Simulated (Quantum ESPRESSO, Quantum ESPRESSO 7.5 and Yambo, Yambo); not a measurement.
# HfS2 (1T monolayer): a self-consistent loop beyond G0W0, cycle by cycle

Aim: iterate the self-energy on HfS2 (1T monolayer) and follow the gap from cycle to cycle.

Calculated with Quantum ESPRESSO 7.5 and Yambo 5.3.0; PBE and many-body steps on it, plane waves.

## 1. The starting structure

The cell holds 3 atoms: 1 Hf and 2 S. Cell: a = 3.654 Å, b = 3.654 Å, c = 16.000 Å, α = 90.0°, β = 90.0°, γ = 120.0°. It derives from  ([{'formula': 'HfS2', 'spacegroup': 164, 'source': 'prototype of the bulk crystal'}]). Vacuum lies along c.

The structure was relaxed with PBE. The runs that relaxed it are not among those shown. Spin-orbit coupling is left out unless a step names it.

## 2. Empty states on the mesh, 6×6×1 mesh, 81 bands

This step: Quantum ESPRESSO 7.5; DFT, PBE, plane waves, norm-conserving pseudopotentials.

The sums over transitions need many empty states on a uniform mesh; this step solves for them.

pw.in reads:

```
&control
  calculation = 'nscf'
  prefix = 'x'
  outdir = 'o'
  pseudo_dir = 'pseudo'
/
&system
  ibrav = 0
  nat = 3
  ntyp = 2
  ecutwfc = 50.0
  nbnd = 81
  force_symmorphic = .true.
/
&electrons
  conv_thr = 1e-9
  electron_maxstep = 80
  diago_full_acc = .true.
  diago_thr_init = 5e-6
/
ATOMIC_SPECIES
  Hf 178.49 Hf.upf
  S 32.06 S.upf
CELL_PARAMETERS angstrom
  3.6538054901 -0.0000000000 0.0000000000
  -1.8269027450 3.1642883749 0.0000000000
  0.0000000000 0.0000000000 16.0000000000
ATOMIC_POSITIONS crystal
  Hf 0.0000000000 0.0000000000 0.5000000000
  S 0.3333333333 0.6666666667 0.5901837155
  S 0.6666666667 0.3333333333 0.4098162845
K_POINTS automatic
  6 6 1 0 0 0
```

Launch:

```bash
$ OMP_NUM_THREADS=1 mpirun -n 8 pw.x -nk 4 -in pw.in > pw.out
```

The log of the run:

```text
Program PWSCF v.7.5 starts

     This program is part of the open-source Quantum ESPRESSO suite
     for quantum simulation of materials; please cite
         "P. Giannozzi et al., J. Phys.:Condens. Matter 21 395502 (2009);
         "P. Giannozzi et al., J. Phys.:Condens. Matter 29 465901 (2017);
         "P. Giannozzi et al., J. Chem. Phys. 152 154105 (2020);
     in publications or presentations arising from this work. More details at

     Atomic positions and unit cell read from directory:
     o/x.save/

     Message from routine setup:
[...]
27.5485

          k = 0.0000 0.3849 0.0000 (  7434 PWs)   bands (ev):

[...]
24.8813  25.1083  25.1512  26.0397  26.0639  26.2930  26.3691  26.6104
    26.7692  27.4649  27.5388  27.6686  27.8747  28.4083  28.8362  29.0891
    29.1869

          k = 0.0000-0.5774 0.0000 (  7462 PWs)   bands (ev):

     [... further k-points ...]

     highest occupied, lowest unoccupied level (ev):    -1.5117   -0.1655

     XML data file, pseudopotentials, collected wavefunctions

=------------------------------------------------------------------------------=
   JOB DONE.
=------------------------------------------------------------------------------=
```

Run time: 6.7 s. Hardware: 8 MPI ranks of Arm Neoverse V1, shared host; peak memory 0.6 GiB; 53 s of CPU time.

Numbers from this step:

| Item | Value |
| --- | --- |
| gap | 1.346 eV |
| k of the valence top | 0, 0, 0 |
| k of the conduction bottom | 0, -0.5, 0 |
| least direct gap | 2.103 eV |
| k points computed | 7 |
| lowest point of the top converged band, above the valence top | 29.06 eV |

On this mesh the gap is 1.346 eV.

The density comes from a self-consistent run that is not shown.

## 3. Conversion and set-up

This step: Yambo 5.3.0; conversion and set-up on PBE, plane waves, norm-conserving pseudopotentials.

The states are converted to the many-body program's format and the q mesh is built.

Launch:

```bash
$ (cd o/x.save; p2y > p2y.log; mv SAVE ../..); yambo > setup.log
```

The log of the run:

```text
 Yambo, version 5.3.0

 [02] CORE Variables Setup
 =========================

  [02.01] Unit cells
  ==================

  Cell kind             :  HCP
  Atoms in the cell     :  Hf  S
  number of Hf atoms    :  1
  number of S  atoms    :  2

  List of atomic masses
  Mass of Hf    :  178.4900
  Mass of S     :  32.06000

  List of atomic coordinates    : [cc]
  Hf1       :   0.00000   0.00000  15.11781  order 1
  S1       : -0.28224E-09   3.9864       17.845      order 2
  S2       :   3.45235   1.99321  12.39105  order 3

[...]
BZ  Q-points                                      :   36

 K/Q-points units:
 rlu = crystal or reduced units; cc = cartesian coordinates; iku = interal k-units

 Q [1]          [rlu]:  0.000000  0.000000  0.000000
 Q [2]          [rlu]: -0.14151E-18  0.16667       0.0000
 Q [3]          [rlu]: -0.28301E-18  0.33333       0.0000
 Q [4]          [rlu]:  0.42452E-18 -0.50000       0.0000
 Q [5]          [rlu]:  0.166667  0.166667  0.000000
 Q [6]          [rlu]:  0.166667  0.333333  0.000000
 Q [7]          [rlu]:  0.333333  0.333333  0.000000

  [03.01] X indexes
  =================

   [03.01.01] Sigma indexes
   ========================

 [06] Game Over & Game summary
```

## 4. G0W0

G0W0 replaces the xc potential by the self-energy, built once from these orbitals. Only a window of levels is corrected, while the sums run over the empty bands that the input names.

This step: G0W0 on PBE, plane waves, norm-conserving pseudopotentials.

gw1.in reads:

```
HF_and_locXC
gw0
dyson
ppa
em1d
rim_cut
rim_w
RandQpts= 3000000
RandGvec= 100 RL
CUTGeo= "slab z"
RandGvecW= 9 RL
EXXRLvcs= 50 Ry
VXCRLvcs= 200 Ry
Chimod= "HARTREE"
% BndsRnXp
 1 | 81 |
%
NGsBlkXp= 7 Ry
% LongDrXp
 1 | 1 | 0 |
%
% GbndRnge
 1 | 81 |
%
DysSolver= "n"
ExtendOut
PPAPntXp= 27.21138 eV
% QPkrange
 1 | 1 | 11 | 14 |
 4 | 4 | 11 | 14 |
%
```

Launch:

```bash
$ OMP_NUM_THREADS=2 mpirun -n 4 yambo -F gw1.in -J gw1 -C gw1 > gw1.log
```

The log of the run:

```text
 Yambo, version 5.3.0

 [02] CORE Variables Setup
 =========================

  [... cell, symmetries and grids as in the set-up ...]

  [02.05] Energies & Occupations
  ==============================

  [X] === General ===
  [X] Electronic Temperature                        :  0.000000  0.000000 [eV K]
  [X] Bosonic    Temperature                        :  0.000000  0.000000 [eV K]
  [X] Finite Temperature mode                       : no
  [X] El. density                                   :  0.12974E+24 [cm-3]
  [X] Fermi Level                                   : -1.511710 [eV]

  [X] === Gaps and Widths ===
  [X] Conduction Band Min                           :  1.346207 [eV]
  [X] Valence Band Max                              :  0.000000 [eV]
  [X] Filled Bands                                  :  12
  [X] Empty Bands                                   :   13   81
  [X] Direct Gap                                    :  2.102970 [eV]
  [X] Direct Gap localized at k                     :  1
  [X] Indirect Gap                                  :  1.346207 [eV]
  [X] Indirect Gap between kpts                     :   1   4
  [X] Last valence band width                       :  1.718068 [eV]
  [X] 1st conduction band width                     :  1.458940 [eV]

 [03] Transferred momenta grid and indexing
 ==========================================

 IBZ Q-points                                      :   7
 BZ  Q-points                                      :   36

 K/Q-points units:
 rlu = crystal or reduced units; cc = cartesian coordinates; iku = interal k-units

 Q [1]          [rlu]:  0.000000  0.000000  0.000000
 Q [2]          [rlu]: -0.14151E-18  0.16667       0.0000
 Q [3]          [rlu]: -0.28301E-18  0.33333       0.0000
 Q [4]          [rlu]:  0.42452E-18 -0.50000       0.0000
 Q [5]          [rlu]:  0.166667  0.166667  0.000000
 Q [6]          [rlu]:  0.166667  0.333333  0.000000
 Q [7]          [rlu]:  0.333333  0.333333  0.000000

 [04] Coloumb potential Random Integration (RIM)
 ===============================================

 Performing RIM of v_slab

  [04.01] RIM initialization
  ==========================

  * Diagonal components only detected *

  8 x (sBL volume)        :  0.044156 [a.u.]
  sBZ random points       :  3000000
  Points outside the sBZ  :  24000829
  RL volume               :  0.198702 [a.u.]
  Integrated volume       :  0.198695 [a.u.]

  [04.02] RIM integrals
  =====================

  Gamma point sphere radius             :  0.041121 [a.u.]
  Points outside the sphere             :  2398884
  [Int_sBZ(q=0) 1/q^2]*(Vol_sBZ)^(-1/3) =:  7.558993
                                 should be <:  7.795600

  Summary of Coulomb integrals for non-metallic bands |Q|[au] RIM/Bare

  Q [1] 0.100000E-4 0.969649 * Q [2] 0.175127 1.032482
  Q [5] 0.303329 1.033839 * Q [3] 0.350254 1.028961
  Q [6] 0.463343 1.019135 * Q [4] 0.525382 1.015247
  Q [7] 0.606659 1.011640
  Non-periodic chartesian directions : none
  Optical renormalization            :  30.23562 [au]
  Polarizability dimension           : length

 [05] Coloumb potential CutOffslab
 =================================

 Cut directionsZ
 Slab Cutoff:Z
 Symmetry test passed : yes

 [06] Dipoles
 ============

  [06.01] Setup: observables and procedures
  =========================================

  [WARNING] [x,Vnl] slows the Dipoles computation. To neglect it rename the ns.kb_pp file

 [07] Dynamic Dielectric Matrix (PPA)
 ====================================

 [WR./gw1//ndb.pp]---------------------------------------------------------------
  Brillouin Zone Q/K grids (IBZ/BZ)                :    7   36    7   36
  RL vectors                                       :   9475 [WF]
  Coulomb cutoff potential                         : slab z
  Electronic Temperature                           :  0.000000 [K]
  Bosonic    Temperature                           :  0.000000 [K]
  PPA    diel. fun.  energies                      : Perdew, Burke & Ernzerhof(X)+Perdew, Burke & Ernzerhof(C)
[...]
RL vectors in the sum                            :   9475
  [r,Vnl] included                                 : yes
  Field direction                                  :  0.707107E-5  0.707107E-5   0.00000
  BZ energy Double Grid                            : no
  BZ energy DbGd points                            : 0
  BZ Q point size factor                           : -1.000000
  X Optical Averaged directions                    : none

 [08] Local Exchange-Correlation + Non-Local Fock
 ================================================

 [VXC] Plane waves :   59669
 [EXS] Plane waves :   7491

 QP @ state[ 1 ] K range:  1  1
 QP @ state[ 1 ] b range:  11  14
 QP @ state[ 2 ] K range:   4   4
 QP @ state[ 2 ] b range:  11  14

 [xc] Functional : Perdew, Burke & Ernzerhof(X)+Perdew, Burke & Ernzerhof(C)
 [xc] LIBXC used to calculate xc functional
  PP Number of Atomic Species                      :  2
  NLCC RL compoments                               :   59669
  PP Number of Atomic Species                      :  2
  NLCC RL compoments                               :   59669

 [xc] E_xc :  -10.51335 [Ha]
      E_xc :  -21.02670 [Ry]

  Local XC kind (lXC) : Perdew, Burke & Ernzerhof(X)+Perdew, Burke & Ernzerhof(C)
  Non-Local XC kind (nlXC) : Hartree-Fock

  Corrections @ K [1] :  [eV]
 <11|nlXC|11> = -16.01754 -0.81384E-17 <11|lXC|11> = -13.58852  0.94408E-16
 <12|nlXC|12> = -16.01755 -0.33166E-17 <12|lXC|12> = -13.58853 -0.18882E-15
 <13|nlXC|13> = -7.916906  0.33533E-17 <13|lXC|13> = -13.30466  0.18882E-15
 <14|nlXC|14> = -7.916892  0.28344E-18 <14|lXC|14> = -13.30465 -0.56896E-33

  Corrections @ K [4] :  [eV]
 <11|nlXC|11> = -15.80817  0.80770E-17 <11|lXC|11> = -12.60520  0.13074E-29
 <12|nlXC|12> = -16.18648  0.60176E-17 <12|lXC|12> = -13.17700  0.39257E-31
 <13|nlXC|13> = -7.892181 -0.18413E-18 <13|lXC|13> = -12.36420  0.25344E-31
 <14|nlXC|14> = -7.924339 -0.76821E-18 <14|lXC|14> = -14.58429 -0.12766E-32

 [09] Dyson equation: Newton solver
 ==================================

  [09.01] RIM-W interpolation
  ===========================

  [WARNING] RIM-W works only for 2D semiconductors with slab cutoff
  Found compatible q grid: 2D
  q_min[ 1 ]:  0.16667      0.38424E-11   0.0000     [rlu]
   0.166667  0.083333  0.000000 [iku]
  q_min[ 2 ]:  0.60819E-11  0.16667       0.0000     [rlu]
   0.60819E-11  0.16667       0.0000     [iku]
  G-vectors :   9
  G-vectors loaded:   63
  Number of interpolated frequencies:  2

  Evaluating coefficients q = 0
  Evaluating coefficients q = 0

  [09.02] RIM-W integrals
  =======================

  8 x (sBL volume)        :  0.044156 [a.u.]
  sBZ random points       :  3000000
  Points outside the sBZ  :  24000829
  RL volume               :  0.198702 [a.u.]
  Integrated volume       :  0.198695 [a.u.]

  [09.03] RIM integrals
  =====================

  Comparison between head Wc = W - v averages: < Wc > [au] RIM-W/RIM

   < -Wc [Q = 1] > 0.315381E-1 0.364682E-4 * < -Wc [Q = 2] > 0.004659 0.004473
   < -Wc [Q = 3] > 0.838633E-3 0.821850E-3 * < -Wc [Q = 4] > 0.287502E-3 0.284560E-3
   < -Wc [Q = 5] > 0.001221 0.001191 * < -Wc [Q = 6] > 0.403829E-3 0.399152E-3
   < -Wc [Q = 7] > 0.194638E-3 0.193321E-3

  Comparison between head Wc = W - v averages: < Wc > [au] RIM-W/RIM

   < -Wc [G = 1,G`=0] > 0.315381E-1 0.364682E-4 * < -Wc [G = 2,G`=0] >-0.002123 0.000000
   < -Wc [G = 3,G`=0] >-0.002123 0.000000 * < -Wc [G = 4,G`=0] > 0.514304E-4  0.00000
   < -Wc [G = 5,G`=0] > 0.514102E-4  0.00000 * < -Wc [G = 6,G`=0] > 0.113069E-3  0.00000
   < -Wc [G = 7,G`=0] > 0.113105E-3  0.00000 * < -Wc [G = 8,G`=0] >-0.330600E-4  0.00000
   < -Wc [G = 9,G`=0] >-0.330664E-4  0.00000

 [10] G0W0 (W PPA)
 =================

 [  GW  ] Bands range     :    1   81
 [GW/PPA] G damping       :  0.100000 [eV]

 QP @ state[ 1 ] K range:  1  1
 QP @ state[ 1 ] b range:  11  14
 QP @ state[ 2 ] K range:   4   4
 QP @ state[ 2 ] b range:  11  14

  Sc/G bands                                       :    1   81
  Sc/G damping                                     :  0.100000 ev
  Sc bands terminator                              : no
  Sx RL components                                 :   7491

  QP @ state[ 1 ] K range                          :  1  1
  QP @ state[ 1 ] b range                          :  11  14
  QP @ state[ 2 ] K range                          :   4   4
  QP @ state[ 2 ] b range                          :  11  14
  GF energies kind                                 : Perdew, Burke & Ernzerhof(X)+Perdew, Burke & Ernzerhof(C)
  GF WF`s kind                                     : Perdew, Burke & Ernzerhof(X)+Perdew, Burke & Ernzerhof(C)
  Xs energies kind                                 : Perdew, Burke & Ernzerhof(X)+Perdew, Burke & Ernzerhof(C)
  Xs WF`s kind                                     : Perdew, Burke & Ernzerhof(X)+Perdew, Burke & Ernzerhof(C)

 [14] Game Over & Game summary
```

This step gave:

```yaml
g0w0_gap_on_the_points_computed: 3.006 eV
starting_gap_on_the_mesh: 1.346 eV
k_of_the_valence_top: 0, 0, 0
k_of_the_conduction_bottom: 0, -0.5, 0
least_direct_g0w0_gap_on_the_computed_points: 4.026 eV
z_at_the_valence_top: 0.7612
z_at_the_conduction_bottom: 0.7758
```

The gap on the mesh goes from 1.35 eV to 3.01 eV, a correction of +1.66 eV.

## 5. evGW0, cycle 1

This step: evGW0 on PBE, plane waves, norm-conserving pseudopotentials.

gw3.in, as its differences from gw1.in of step 4:

```diff
@@ -28,4 +28,4 @@
 % QPkrange
- 1 | 1 | 11 | 14 |
- 4 | 4 | 11 | 14 |
+ 1 | 7 | 5 | 17 |
 %
+GfnQPdb= "E < ./gw2/ndb.QP"
```

Launch:

```bash
$ OMP_NUM_THREADS=2 mpirun -n 4 yambo -F gw3.in -J gw3,gw1_W -C gw3 > gw3.log
```

The log of the run:

```text
 Yambo, version 5.3.0

 [02] CORE Variables Setup
 =========================

  [... cell, symmetries and grids as in the set-up ...]

  [02.05] Energies & Occupations
  ==============================

  [X] === General ===
  [X] Electronic Temperature                        :  0.000000  0.000000 [eV K]
  [X] Bosonic    Temperature                        :  0.000000  0.000000 [eV K]
  [X] Finite Temperature mode                       : no
  [X] El. density                                   :  0.12974E+24 [cm-3]
  [X] Fermi Level                                   : -1.511710 [eV]

  [X] === Gaps and Widths ===
  [X] Conduction Band Min                           :  1.346207 [eV]
  [X] Valence Band Max                              :  0.000000 [eV]
  [X] Filled Bands                                  :  12
  [X] Empty Bands                                   :   13   81
  [X] Direct Gap                                    :  2.102970 [eV]
  [X] Direct Gap localized at k                     :  1
  [X] Indirect Gap                                  :  1.346207 [eV]
  [X] Indirect Gap between kpts                     :   1   4
  [X] Last valence band width                       :  1.718068 [eV]
  [X] 1st conduction band width                     :  1.458940 [eV]

 [03] Transferred momenta grid and indexing
 ==========================================

 IBZ Q-points                                      :   7
 BZ  Q-points                                      :   36

 K/Q-points units:
 rlu = crystal or reduced units; cc = cartesian coordinates; iku = interal k-units

 Q [1]          [rlu]:  0.000000  0.000000  0.000000
 Q [2]          [rlu]: -0.14151E-18  0.16667       0.0000
 Q [3]          [rlu]: -0.28301E-18  0.33333       0.0000
[...]
[G+QP] Direct Gap localized at k                  :  1
  [G+QP] Indirect Gap                               :  3.006531 [eV]
  [G+QP] Indirect Gap between kpts                  :   1   4
  [G+QP] Last valence band width                    :  1.964462 [eV]
  [G+QP] 1st conduction band width                  :  1.728686 [eV]

  [coarse-grid] Minimum Bare Gap        [ev]:  1.346207
  [coarse-grid] Minimum Gap Correction  [ev]:  1.660324

  Eqp @ K [1]
  -57.80111 -28.69586 -28.60013 -28.60013 -12.16847 -10.70009  -4.25957  -2.55462
   -2.55529     -1.01753      0.00000    -0.479765E-3   4.02591      4.02597      4.70245      6.25963
    7.83225   7.71100   8.04894   8.30332   8.67761  10.38654  11.16319  11.83384
  Eqp @ K [2]
[...]
Eqp @ K [3]
[...]
Eqp @ K [4]
[...]
Eqp @ K [5]
[...]
Eqp @ K [6]
[...]
Eqp @ K [7]
[...]
-3.629012 -1.876595 -1.876587 -1.964941  4.734737  5.640432  5.640581  8.018330
    8.01865   9.98996  11.20440  11.27231  11.27231  12.35413  12.67722  12.67722

 [08] Dipoles
 ============

  [08.01] Setup: observables and procedures
  =========================================

 [09] Dynamic Dielectric Matrix (PPA)
 ====================================

  Sc/G bands                                       :    1   81
  Sc/G damping                                     :  0.100000 ev
  Sc bands terminator                              : no
  Sx RL components                                 :   7491

  QP @ state[ 1 ] K range                          :   1   7
  QP @ state[ 1 ] b range                          :   5  17
  GF energies kind                                 : Perdew, Burke & Ernzerhof(X)+Perdew, Burke & Ernzerhof(C)+ E < ./gw2/ndb.QP + @E Fit
  GF WF`s kind                                     : Perdew, Burke & Ernzerhof(X)+Perdew, Burke & Ernzerhof(C)
  Xs energies kind                                 : Perdew, Burke & Ernzerhof(X)+Perdew, Burke & Ernzerhof(C)
  Xs WF`s kind                                     : Perdew, Burke & Ernzerhof(X)+Perdew, Burke & Ernzerhof(C)

 [16] Game Over & Game summary
```

Numbers from this step:

```yaml
quasiparticle_gap_on_the_mesh: 3.270 eV
gap_of_the_density_functional_on_the_mesh: 1.346 eV
k_of_the_valence_top: 0, 0, 0
k_of_the_conduction_bottom: 0, -0.5, 0
least_direct_quasiparticle_gap_on_the_computed_points: 4.351 eV
z_at_the_valence_top: 0.7670
z_at_the_conduction_bottom: 0.8107
```

Against G0W0 in Yambo (6×6×1 mesh, 81 bands, screening to 95.2 eV, Godby-Needs plasmon pole), the gap moves by +0.264 eV.

The program's own table gives 3.584 eV, which is too large where the input levels are shifted: this version takes Σc at the unshifted level E₀, yet steps from the shifted one. The value above is the Newton step from E₀, E₀ + Z(Σc + Σx − Vxc), rebuilt from the printed columns.

(Continued in part 2 of 2.)

[Paths, hosts, dates, memory and timing lines, banners, echoed tables and standing remarks are left out of the program output.]

[Logs are printed without paths, hosts, clocks, repeated set-up lines and the standing remarks that a program may print on its own settings, such as how far it seeks lower states.]

[Runs of the session that timed out or met a known fault of the program may be left out.]

[Hosts, paths, dates, database ids (printed as entryN), source tags and the programs' standing remarks are cut or masked in the printed files.]
